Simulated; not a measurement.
**1T-PdS2 monolayer in a perpendicular field**

What dipole does a perpendicular field induce in the 1T-PdS2 monolayer, and does the gap follow? A positive field points along +c.

Program: an electronic-structure code. Level of theory: plane-wave DFT, PBE-D3(BJ), built-in PAW. Results are calculated unless marked as measured.

## 1. Set-up

The cell holds 3 atoms: 2 S and 1 Pd. Its edges and angles: a = 3.550 Å, b = 3.550 Å, c = 35.378 Å, α = 90.0°, β = 90.0°, γ = 120.0°. Vacuum lies along c.

## 2. Relaxation

The starting cell is a guess, so the in-plane lattice and the atoms are relaxed first, with the slab cut off from its images along the normal.

The input, input.yaml:

```yaml
crystal:
  lattice:
    - [3.55, 0.0, 0.0]
    - [-1.775, 3.0743901834, 0.0]
    - [0.0, 0.0, 35.378263221]
  atoms:
    - { symbol: S, position: [0.6666666667, 0.3333333333, 0.4692146671] }
    - { symbol: Pd, position: [0.0, 0.0, 0.5] }
    - { symbol: S, position: [0.3333333333, 0.6666666667, 0.5307853329] }
  periodic: [true, true, false]
kpoints:
  mp_grid: { grid: [12, 12, 1] }
hamiltonian:
  xc: pbe
  dispersion: d3bj
scf:
  occupations: { method: fermi_dirac, width: 0.05 }
  convergence: { dr2_threshold: 1.0e-09 }
relax:
  f_tol: 0.004
  max_steps: 90
  cell: {}
output:
  write_potential: true
  write_density: true
  volumetric_format: npy
```

Launch:

```bash
$ dft run input.yaml --threads 2 --pin off --max-ram 3072MiB --backend cpu --events-out ev --progress --plain --runs-dir out
```

Numbers of over 12 decimals in the logs are rounded to 6 here.

Output:

```text
Warning: relax.cell: scf.convergence.dr2_threshold = 1e-9 eV is looser than the 2.02278880489e-10 eV advised for a relaxation that steers and ends on the stress (1e-10 eV for each atom of the cell: 3, times the square of relax.cell.stress_2d_tol = 0.05 N/m over 12.2 Å (the atoms' height at the walk's start and 5 Å past either face), 4.106e-2 GPa, over a crystal's default 0.05). What an SCF threshold leaves in a stress goes as its square root, and in the free energy as the threshold itself, and one threshold admits the most on a small cell: [figures from the program's tests cut] Set scf.convergence.dr2_threshold to 2.02278880489e-10 eV or tighter. [rest of the remark cut]
Engine: dft, x86_64-unknown-linux-gnu
Pseudopotentials: kind: paw
Pseudopotential: S, paw, valence charge 6, recommended cutoff 420 eV (normal), S.paw
Pseudopotential: Pd, paw, valence charge 18, recommended cutoff 420 eV (normal), Pd.paw
Functional definition: PBE
  parameter kappa = 0.804
  parameter beta = 0.066725
  exchange = pbe_x(kappa = kappa, mu = beta*pi^2/3)
  correlation = pbe_c(beta = beta)
Crystal: 3 atoms, lattice volume = 386.121 Å³
Basis set: ecut = 420 eV, 7457 PW (Γ), exchange–correlation on 48×48×480 points (8 copies of the dense FFT grid, shifted against one another)
Bands: 19, of which v1, the nominal top of the filled ones, is band 15 counted from 1 (14 counted from 0)
Symmetry: 12 space group operations
Space group: P-3m1 (ITA 164), of the structure as read, at distance tolerance 7.3e-5 Å
k-points: 19 of 144
Non-local potential: S, projectors of the file, l = 0: 2, l = 1: 2, l = 2: 2
Non-local potential: Pd, projectors of the file, l = 0: 2, l = 1: 2, l = 2: 2, l = 3: 1
PAW form: soft (Blöchl's): semilocal exchange-correlation on the pseudo side does not see the compensation charge
PAW one-centre angular grid: S, 110 points (default); XC on 64 Gauss nodes
PAW one-centre angular grid: Pd, 590 points (default); XC on 64 Gauss nodes
Initial density: superposition of atomic densities (neutral atoms: chi_scale 0, normalization atom), corrected by the library's trained network
Initial wavefunctions: pseudopotential atomic-orbital guess
Functional: x = pbe(κ = 0.804, μ = 0.219515), c = pbe(β = 0.066725)
SCF iter   1: F=—  HF=-8778.041146 eV  |F-HF|=—  |Δ(HF+E_count)|=         —  Δρ=1.90e-3  dr2=1.11e-2  ethr=1.77e-3  ⟨swp⟩=16.1  Hψ=3777  notcnv=0
preconditioner: auto → Resta (q_TF=auto, 1.782 Å⁻¹)  ε∞=1.9  [insulator: Δε(μ)=1.081 eV  Ē_g=9.473 eV  σ=0.050 eV  W_gap=1.00  n_scr=20 (ndim 8)  ℏωp=8.9 eV  f_vac=0.826  D(μ)=0.00/eV (n_scr^D=0)  ε∞_Penn≈1.9  vacuum switching on, ρ_ref=6.5e-3 e/Å³]
SCF iter   2: F=—  HF=-8778.039985 eV  |F-HF|=—  |Δ(HF+E_count)|=   1.16e-3  Δρ=1.02e-3  dr2=3.23e-3  ethr=3.71e-5  ⟨swp⟩=3.4  Hψ=1034  notcnv=0
SCF iter   3: F=—  HF=-8778.040298 eV  |F-HF|=—  |Δ(HF+E_count)|=   3.13e-4  Δρ=8.25e-4  dr2=3.67e-3  ethr=1.08e-5  ⟨swp⟩=3.6  Hψ=878  notcnv=0
SCF iter   4: F=—  HF=-8778.039770 eV  |F-HF|=—  |Δ(HF+E_count)|=   5.28e-4  Δρ=9.40e-5  dr2=4.10e-5  ethr=1.08e-5  ⟨swp⟩=2.6  Hψ=612  notcnv=0
SCF iter   5: F=—  HF=-8778.039729 eV  |F-HF|=—  |Δ(HF+E_count)|=   4.13e-5  Δρ=6.21e-5  dr2=1.30e-5  ethr=1.37e-7  ⟨swp⟩=3.2  Hψ=832  notcnv=0
SCF iter   6: F=—  HF=-8778.039731 eV  |F-HF|=—  |Δ(HF+E_count)|=   1.88e-6  Δρ=2.67e-5  dr2=2.00e-6  ethr=4.34e-8  ⟨swp⟩=2.9  Hψ=741  notcnv=0
SCF iter   7: F=—  HF=-8778.039776 eV  |F-HF|=—  |Δ(HF+E_count)|=   4.50e-5  Δρ=9.41e-6  dr2=3.50e-7  ethr=6.66e-9  ⟨swp⟩=2.7  Hψ=751  notcnv=0
SCF iter   8: F=—  HF=-8778.039776 eV  |F-HF|=—  |Δ(HF+E_count)|=   6.36e-8  Δρ=3.19e-6  dr2=2.84e-8  ethr=1.17e-9  ⟨swp⟩=3.2  Hψ=704  notcnv=0
SCF iter   9: F=-8778.039776 eV  HF=-8778.039776 eV  |F-HF|=8.09e-10  |Δ(HF+E_count)|=   3.30e-9  Δρ=2.67e-7  dr2=2.65e-10  ethr=3.33e-12  ⟨swp⟩=11.0  Hψ=3547  notcnv=0
SCF 1 converged in 9 iterations: F = -8778.039776 eV  dr2 = 2.65e-10
  greatest PAW one-centre occupation: 0.999 electrons in one spin orbital (limit 2), on the Pd atom at site 1 (counted from 0), in its partial waves of l = 0
relax step   1: F+E_penalty+E_count = -8778.03977558 eV  Δ(F+E_penalty+E_count) = +0.000e0 eV  max|allowed force component| = 1.722e0 eV/Å  Δτ_max = 0.0000 Å  P = +4.775 N/m  Ω = 386.121 Å³  fix = [c, alpha, beta]  reactions: c +0.000 N/m  (9 SCF iters, accepted)
Crystal: 3 atoms, lattice volume = 379.732 Å³
Basis set: ecut = 420 eV, 7349 PW (Γ), exchange–correlation on 48×48×480 points (8 copies of the dense FFT grid, shifted against one another)
Initial density: handed on by an earlier stage of this run
Initial wavefunctions: those handed on with the density
iter 1 solved again at ethr=1.04e-4 eV; its pass at ethr=3.10e-3 eV (dr2=3.12e-2 eV) is discarded
SCF iter   1: F=—  HF=-8778.296077 eV  |F-HF|=—  |Δ(HF+E_count)|=         —  Δρ=4.67e-3  dr2=2.93e-2  ethr=1.04e-4  ⟨swp⟩=3.2  Hψ=3253  notcnv=0
preconditioner: auto → Resta (q_TF=auto, 1.787 Å⁻¹)  ε∞=2.0  [insulator: Δε(μ)=1.248 eV  Ē_g=9.030 eV  σ=0.050 eV  W_gap=1.00  n_scr=20 (ndim 8)  ℏωp=8.9 eV  f_vac=0.818  D(μ)=0.00/eV (n_scr^D=0)  ε∞_Penn≈2.0  vacuum switching on, ρ_ref=5.9e-3 e/Å³]
SCF iter   2: F=—  HF=-8778.291413 eV  |F-HF|=—  |Δ(HF+E_count)|=   4.66e-3  Δρ=2.27e-3  dr2=7.13e-3  ethr=9.76e-5  ⟨swp⟩=1.5  Hψ=432  notcnv=0
SCF iter   3: F=—  HF=-8778.291957 eV  |F-HF|=—  |Δ(HF+E_count)|=   5.44e-4  Δρ=9.24e-4  dr2=4.57e-3  ethr=2.38e-5  ⟨swp⟩=2.9  Hψ=785  notcnv=0
SCF iter   4: F=—  HF=-8778.291269 eV  |F-HF|=—  |Δ(HF+E_count)|=   6.88e-4  Δρ=3.00e-4  dr2=2.87e-4  ethr=1.52e-5  ⟨swp⟩=2.8  Hψ=572  notcnv=0
SCF iter   5: F=—  HF=-8778.291257 eV  |F-HF|=—  |Δ(HF+E_count)|=   1.18e-5  Δρ=1.52e-4  dr2=7.43e-5  ethr=9.58e-7  ⟨swp⟩=3.0  Hψ=765  notcnv=0
SCF iter   6: F=—  HF=-8778.291123 eV  |F-HF|=—  |Δ(HF+E_count)|=   1.35e-4  Δρ=5.83e-5  dr2=9.44e-6  ethr=2.48e-7  ⟨swp⟩=2.8  Hψ=673  notcnv=0
SCF iter   7: F=—  HF=-8778.291112 eV  |F-HF|=—  |Δ(HF+E_count)|=   1.03e-5  Δρ=5.13e-6  dr2=1.52e-7  ethr=3.15e-8  ⟨swp⟩=3.0  Hψ=758  notcnv=0
SCF iter   8: F=—  HF=-8778.291162 eV  |F-HF|=—  |Δ(HF+E_count)|=   4.99e-5  Δρ=2.21e-6  dr2=1.99e-8  ethr=5.06e-10  ⟨swp⟩=3.6  Hψ=832  notcnv=0
SCF iter   9: F=—  HF=-8778.291162 eV  |F-HF|=—  |Δ(HF+E_count)|=   3.04e-9  Δρ=6.99e-7  dr2=1.20e-9  ethr=6.63e-11  ⟨swp⟩=2.8  Hψ=683  notcnv=0
SCF iter  10: F=-8778.291162 eV  HF=-8778.291162 eV  |F-HF|=8.91e-11  |Δ(HF+E_count)|=  2.40e-10  Δρ=6.72e-8  dr2=7.78e-12  ethr=3.33e-12  ⟨swp⟩=11.4  Hψ=2746  notcnv=0
SCF 2 converged in 10 iterations: F = -8778.291162 eV  dr2 = 7.78e-12
relax step   2: F+E_penalty+E_count = -8778.29116211 eV  Δ(F+E_penalty+E_count) = -2.514e-1 eV  max|allowed force component| = 3.668e-2 eV/Å  Δτ_max = 0.1601 Å  P = -0.109 N/m  Ω = 379.732 Å³  energy of the carried Pulay correction = +1.932e-4 eV  fix = [c, alpha, beta]  reactions: c -0.000 N/m  (10 SCF iters, accepted)
Crystal: 3 atoms, lattice volume = 378.378 Å³
Basis set: ecut = 420 eV, 7337 PW (Γ), exchange–correlation on 48×48×480 points (8 copies of the dense FFT grid, shifted against one another)
iter 1 solved again at ethr=8.84e-7 eV; its pass at ethr=3.10e-3 eV (dr2=2.65e-4 eV) is discarded
SCF iter   1: F=—  HF=-8778.291786 eV  |F-HF|=—  |Δ(HF+E_count)|=         —  Δρ=3.11e-4  dr2=3.22e-4  ethr=8.84e-7  ⟨swp⟩=3.7  Hψ=2958  notcnv=0
preconditioner: auto → Resta (q_TF=auto, 1.788 Å⁻¹)  ε∞=2.0  [insulator: Δε(μ)=1.236 eV  Ē_g=9.028 eV  σ=0.050 eV  W_gap=1.00  n_scr=20 (ndim 8)  ℏωp=9.0 eV  f_vac=0.818  D(μ)=0.00/eV (n_scr^D=0)  ε∞_Penn≈2.0  vacuum switching on, ρ_ref=5.9e-3 e/Å³]
SCF iter   2: F=—  HF=-8778.291795 eV  |F-HF|=—  |Δ(HF+E_count)|=   9.16e-6  Δρ=2.86e-4  dr2=3.79e-4  ethr=8.84e-7  ⟨swp⟩=2.5  Hψ=622  notcnv=0
SCF iter   3: F=—  HF=-8778.291736 eV  |F-HF|=—  |Δ(HF+E_count)|=   5.88e-5  Δρ=1.09e-4  dr2=2.11e-5  ethr=8.84e-7  ⟨swp⟩=3.4  Hψ=704  notcnv=0
SCF iter   4: F=—  HF=-8778.291627 eV  |F-HF|=—  |Δ(HF+E_count)|=   1.09e-4  Δρ=1.68e-5  dr2=6.89e-7  ethr=7.03e-8  ⟨swp⟩=2.6  Hψ=628  notcnv=0
SCF iter   5: F=—  HF=-8778.291670 eV  |F-HF|=—  |Δ(HF+E_count)|=   4.24e-5  Δρ=4.76e-6  dr2=6.70e-8  ethr=2.30e-9  ⟨swp⟩=3.4  Hψ=831  notcnv=0
SCF iter   6: F=—  HF=-8778.291670 eV  |F-HF|=—  |Δ(HF+E_count)|=   7.41e-9  Δρ=2.36e-6  dr2=1.72e-8  ethr=2.23e-10  ⟨swp⟩=2.6  Hψ=622  notcnv=0
SCF iter   7: F=-8778.291670 eV  HF=-8778.291670 eV  |F-HF|=5.00e-10  |Δ(HF+E_count)|=   3.10e-9  Δρ=4.08e-7  dr2=4.10e-10  ethr=3.33e-12  ⟨swp⟩=9.7  Hψ=3164  notcnv=0
SCF 3 converged in 7 iterations: F = -8778.291670 eV  dr2 = 4.10e-10
relax step   3: F+E_penalty+E_count = -8778.29166968 eV  Δ(F+E_penalty+E_count) = -5.076e-4 eV  max|allowed force component| = 3.381e-3 eV/Å  Δτ_max = 0.0073 Å  P = -0.076 N/m  Ω = 378.378 Å³  energy of the carried Pulay correction = +2.345e-4 eV  fix = [c, alpha, beta]  reactions: c -0.000 N/m  (7 SCF iters, accepted)
[...]
relax step   4: F+E_penalty+E_count = -8778.29171737 eV  Δ(F+E_penalty+E_count) = -4.769e-5 eV  max|allowed force component| = 3.148e-3 eV/Å  Δτ_max = 0.0013 Å  P = -0.019 N/m  Ω = 377.889 Å³  energy of the carried Pulay correction = +2.495e-4 eV  fix = [c, alpha, beta]  reactions: c -0.000 N/m  (6 SCF iters, accepted)
Initial wavefunctions: pseudopotential atomic-orbital guess (no wavefunctions were taken with the density)
iter 1 solved again at ethr=9.43e-7 eV; its pass at ethr=3.10e-3 eV (dr2=2.83e-4 eV) is discarded
SCF iter   1: F=—  HF=-8778.291562 eV  |F-HF|=—  |Δ(HF+E_count)|=         —  Δρ=1.38e-5  dr2=1.22e-7  ethr=9.43e-7  ⟨swp⟩=4.4  Hψ=4812  notcnv=0
eigensolver tolerance schedule: the retry pair's looser diagonalisation over-reported the residual by 2311.01 of it (diagonalisation noise at 2.37 of the residual, at the tolerance the schedule requests for it); recorded, not acted on — ethr = c·dr2/N_el stays at c = 1.0e-1
preconditioner: auto → Resta (q_TF=auto, 1.789 Å⁻¹)  ε∞=2.0  [insulator: Δε(μ)=1.229 eV  Ē_g=9.032 eV  σ=0.050 eV  W_gap=1.00  n_scr=20 (ndim 8)  ℏωp=9.0 eV  f_vac=0.818  D(μ)=0.00/eV (n_scr^D=0)  ε∞_Penn≈2.0  vacuum switching on, ρ_ref=5.9e-3 e/Å³]
SCF iter   2: F=—  HF=-8778.291498 eV  |F-HF|=—  |Δ(HF+E_count)|=   6.40e-5  Δρ=6.55e-6  dr2=2.60e-8  ethr=4.08e-10  ⟨swp⟩=5.4  Hψ=1290  notcnv=0
SCF iter   3: F=—  HF=-8778.291498 eV  |F-HF|=—  |Δ(HF+E_count)|=   1.93e-8  Δρ=1.00e-6  dr2=1.74e-9  ethr=8.67e-11  ⟨swp⟩=2.9  Hψ=839  notcnv=0
SCF iter   4: F=—  HF=-8778.291498 eV  |F-HF|=—  |Δ(HF+E_count)|=  7.24e-10  Δρ=6.31e-7  dr2=1.61e-9  ethr=3.33e-12  ⟨swp⟩=17.0  Hψ=3293  notcnv=0
SCF iter   5: F=-8778.291498 eV  HF=-8778.291498 eV  |F-HF|=4.93e-10  |Δ(HF+E_count)|=  1.82e-12  Δρ=2.15e-7  dr2=1.26e-10  ethr=3.33e-12  ⟨swp⟩=7.7  Hψ=2397  notcnv=0
SCF 5 converged in 5 iterations: F = -8778.291498 eV  dr2 = 1.26e-10
relax step   5: F+E_penalty+E_count = -8778.29149774 eV  Δ(F+E_penalty+E_count) = +2.196e-4 eV  max|allowed force component| = 3.023e-3 eV/Å  Δτ_max = 0.0000 Å  P = -0.020 N/m  Ω = 377.889 Å³  fix = [c, alpha, beta]  reactions: c -0.000 N/m  stress off target by 2.00e-2 N/m on what of the cell is left free  SCF on the basis re-selected at this cell (its energy is not comparable with the rows above)  (5 SCF iters)
basis re-selected at this cell: Δ(F+E_penalty+E_count) = +2.196e-4 eV, ΔP = -0.001 N/m vs the last step (what re-selecting the basis moved, of the pressure what is left beyond the Pulay correction that the steps carried, after the strain that the cell walked since its last selection, with what the two solves' SCF thresholds leave and, on support functions, any second-order correction that the steps lacked; it is no m [...]
SCF converged after 5 iterations
Free energy (F): -8778.291498 eV
Harris-Foulkes:  -8778.291498 eV  (|F-HF|=4.93e-10)
Internal energy: -8778.291497 eV  (E = F + TS)
E sigma→0 (E₀):  -8778.291497 eV
Entropy (-TS):   -0.000001 eV (-0.000 meV/atom)
Fermi energy:    -5.666718 eV
--- Per-component energies (eV) ---
  E_band       = -764.955128
  E_kinetic    = 723.058934
  E_local      = -61983.068199  (includes V_loc(G=0)·N_el)
  E_nonlocal   = 272.187144
  E_hartree    = 30472.193576
  E_xc         = -361.906830
  E_vxc        = -385.208977  (∫ρ·V_xc dr)
  E_paw        = -4948.824411  (= ΣΔE_a)
  E_vpaw       = -336.310243  (= ΣTr[D̂ρ^β])
  E_aug_tail   = 0.000213  (compensation charges beyond the density's cutoff)
  E_ewald      = 27048.856707
  E_disp       = -0.788632  (pairwise vdW)
  E_smearing   = -0.000001  (= −TS)
  E_closure    = -0.000000  (closes the sum)
  Σ components = -8778.291498   (vs F -8778.291498, Δ=0.00e0)
--- Forces (eV/Å), atoms counted from 1 ---
  atom   1  S     -0.00000000    -0.00000000     0.00302324
  atom   2  Pd     0.00000000     0.00000000     0.00000000
  atom   3  S      0.00000000     0.00000000    -0.00302324
  max |Σ_I F_I| component: 2.31e-18 eV/Å
--- 2D stress c σ (N/m, compression-positive) ---
       -0.019952      -0.000000       0.000000
       -0.000000      -0.019952       0.000000
        0.000000       0.000000      -0.000000
  P = ½ c Tr σ = -0.0200 N/m
--- Band table (eV; the first three rows and the last of 19) ---
  k-point 0: bands = [... 11 lower, -7.3059, -6.9332, -6.2891, -6.2891, -3.7124, -3.7124, -0.6950, -0.4371]
  k-point 1: bands = [... 11 lower, -7.4726, -6.8096, -6.3864, -6.2945, -4.0846, -3.8029, -0.5366, -0.3179]
  k-point 2: bands = [... 11 lower, -7.8694, -6.6212, -6.5238, -6.3809, -4.7980, -3.9720, -0.1478, -0.0049]
  k-point 18: bands = [... 11 lower, -8.9097, -8.4610, -7.3619, -7.3619, -4.7435, -4.7435, 1.4145, 2.6502]
  the weakly bound empty levels are not read free of the cell's end (no_gap_told)
--- Relaxed structure (4 steps of the walk, 4 accepted, 1 SCFs on fresh bases) ---
  F+E_penalty+E_count = -8778.29149774 eV   max|allowed force component| = 3.023e-3 eV/Å   (the final SCF, on the basis selected at the relaxed cell)
  cell:  # Å, volume = 377.8894 Å³
    - [3.511954, 0.0, 0]
    - [-1.755977, 3.041441, 0]
    - [0, 0, 35.378263221]
  atoms:
    - { symbol: S, position: [0.666667, 0.333333, 0.464445] }
    - { symbol: Pd, position: [0, 0, 0.500000] }
    - { symbol: S, position: [0.333333, 0.666667, 0.535555] }
```

Wall time 16 s (2 threads of Intel Xeon Platinum 8488C (Sapphire Rapids), shared host); peak memory 0.66 GiB; 31 s of CPU time.

The steps of the relaxation:

| step | energy less that of the first step (eV) | largest force component (eV/Å) | volume (Å³) |
| --- | --- | --- | --- |
| 1 | 0.0000 | 1.7217 | 386.12 |
| 2 | -0.2514 | 0.0367 | 379.73 |
| 3 | -0.2519 | 0.0034 | 378.38 |
| 4 | -0.2519 | 0.0031 | 377.89 |
| 5* | -0.2517 | 0.0030 | 377.89 |

Relaxation steps marked * repeat the geometry before them on a plane-wave basis chosen anew for their cell, so energy and pressure can jump there.

The run keeps the 12 symmetry operations that it works with, so distortions that break them were not tested.

```csv
cell as run,before,after,change
a (Å),3.550,3.512,-1.1 %
b (Å),3.550,3.512,-1.1 %
```

The atoms that moved most (Å, along periodic axes as changes of fractional coordinates times the final cell, across vacuum about the mean position):

| atom | dx | dy | dz | length |
| --- | --- | --- | --- | --- |
| S1 | 0.000 | 0.000 | -0.169 | 0.169 |
| S3 | 0.000 | 0.000 | 0.169 | 0.169 |

Final coordinates:

```cif
data_structure
_symmetry_space_group_name_H-M 'P 1'
_symmetry_Int_Tables_number 1
_cell_length_a 3.5120
_cell_length_b 3.5120
_cell_length_c 35.3783
_cell_angle_alpha 90.000
_cell_angle_beta 90.000
_cell_angle_gamma 120.000
_cell_volume 377.89
loop_
_atom_site_label
_atom_site_type_symbol
_atom_site_fract_x
_atom_site_fract_y
_atom_site_fract_z
_atom_site_occupancy
S1 S 0.66667 0.33333 0.46445 1
Pd2 Pd 0.00000 0.00000 0.50000 1
S3 S 0.33333 0.66667 0.53555 1
```

The lattice constant a goes from 3.550 to 3.512 Å.

(Continued in part 2 of 2.)

[Logs are printed without paths, hosts, clocks, repeated set-up lines and the standing remarks that a program may print on its own settings, such as how far it seeks lower states.]

[Hosts, paths, dates, database ids (printed as entryN), source tags and the programs' standing remarks are cut or masked in the printed files.]

[Maps of the electrostatic potential energy from the program leave out the sawtooth potential of an applied field or a dipole correction, so their vacuum need not be flat; planar profiles and work functions include it.]
